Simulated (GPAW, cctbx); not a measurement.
# VRu: what bonding does to one electron reflection, worked out

VRu, Pm-3m (no. 221), a = 3.0078 Å, b = 3.0078 Å, c = 3.0078 Å, α = 90.00°, β = 90.00°, γ = 90.00°.

| atom | mult. | x | y | z |
| --- | --- | --- | --- | --- |
| Ru1 | 1 | 1/2 | 1/2 | 1/2 |
| V1 | 1 | 0 | 0 | 0 |

The structure was built from the caesium chloride structure type, with a starting volume within about 10 % of a database entry's, and then relaxed; it need not be the stable form.

A DFT run (GPAW, PBE, 450 eV, 8×8×8 k-points, Fermi–Dirac width 0.1 eV, spin-polarised) gives the static X-ray structure factor of 010 as 18.768 e for the conventional cell; superposed free atoms give 18.906 e. **Problem.** Find the Fourier component V of the crystal potential and the two-beam extinction distance at 200 kV in both cases.

**1. Geometry**

The cell volume is Ω = 27.21 Å³ and d(010) = 3.0078 Å, so g = 1/d = 0.3325 Å⁻¹.

**2. The nuclei**

Electrons feel nuclei as well as electrons, so the nuclear charges are summed with the same phases.

Phase sums Σ exp(2πi h·x), turned so that the total is real and positive: Ru +1.000, V -1.000. Then F_Z = 44 × (+1.000) + 23 × (-1.000) = 21.00 e. The electron term has the same sign for this reflection.

**3. Mott–Bethe**

Poisson's equation, term by term, gives V = (e/4πε₀)(F_Z − F)/(πΩg²), with e/4πε₀ = 14.3996 V Å.

The prefactor is 14.3996 × 3.0078²/(π × 27.21) = 1.52385 V per electron. Free atoms: (21.00 − 18.906) × 1.52385 = 3.191 V. Crystal: (21.00 − 18.768) × 1.52385 = 3.401 V. F changes by -0.73 % and V by +6.6 %: the same 0.14 e is measured against F_Z − F = 2.1 e in place of F = 18.9 e.

**4. Extinction distance**

In the two-beam case ξ = 1/(λU) with U = 2γm₀eV/h², that is ξ = 150.41 V Å²/(γλV).

At 200 kV, λ = 0.02508 Å and γ = 1.3914. Free atoms: ξ = 1351 Å. Crystal: ξ = 1267 Å. The thickness fringes go as sin²(πt/ξ), so the two patterns slip by a quarter of a period when t|1/ξ₁ − 1/ξ₀| = 1/4, at t ≈ 512 nm. Thermal motion, absorption and many-beam coupling, left out here, change a real pattern.

**5. Answer**

V(010) is 3.40 V against 3.19 V, and ξ is 1267 against 1351 Å. Limits: static atoms, two beams; a ferromagnetic start is the only order tried, and the real ground state may be antiferromagnetic or insulating.

What the underlying runs cost (VRu), on shared hosts:

| program | run | level | atoms | k-mesh | cutoff | hardware | wall time |
| --- | --- | --- | --- | --- | --- | --- | --- |
| GPAW | relaxation | PBE, spin-polarised | 2 | 7×7×7 | 570 eV | 4 MPI ranks of Arm Neoverse V1 | 25 s |
| GPAW | SCF and density | PBE, spin-polarised | 2 | 8×8×8 | 450 eV | 4 MPI ranks of Arm Neoverse V1 | 14 s |
| cctbx | structure factors | – | – | – | – | 1 thread of Arm Neoverse V1 | 0.32 s |

Each time is that of one step. Some steps read the files of earlier runs, which need not all be listed here.
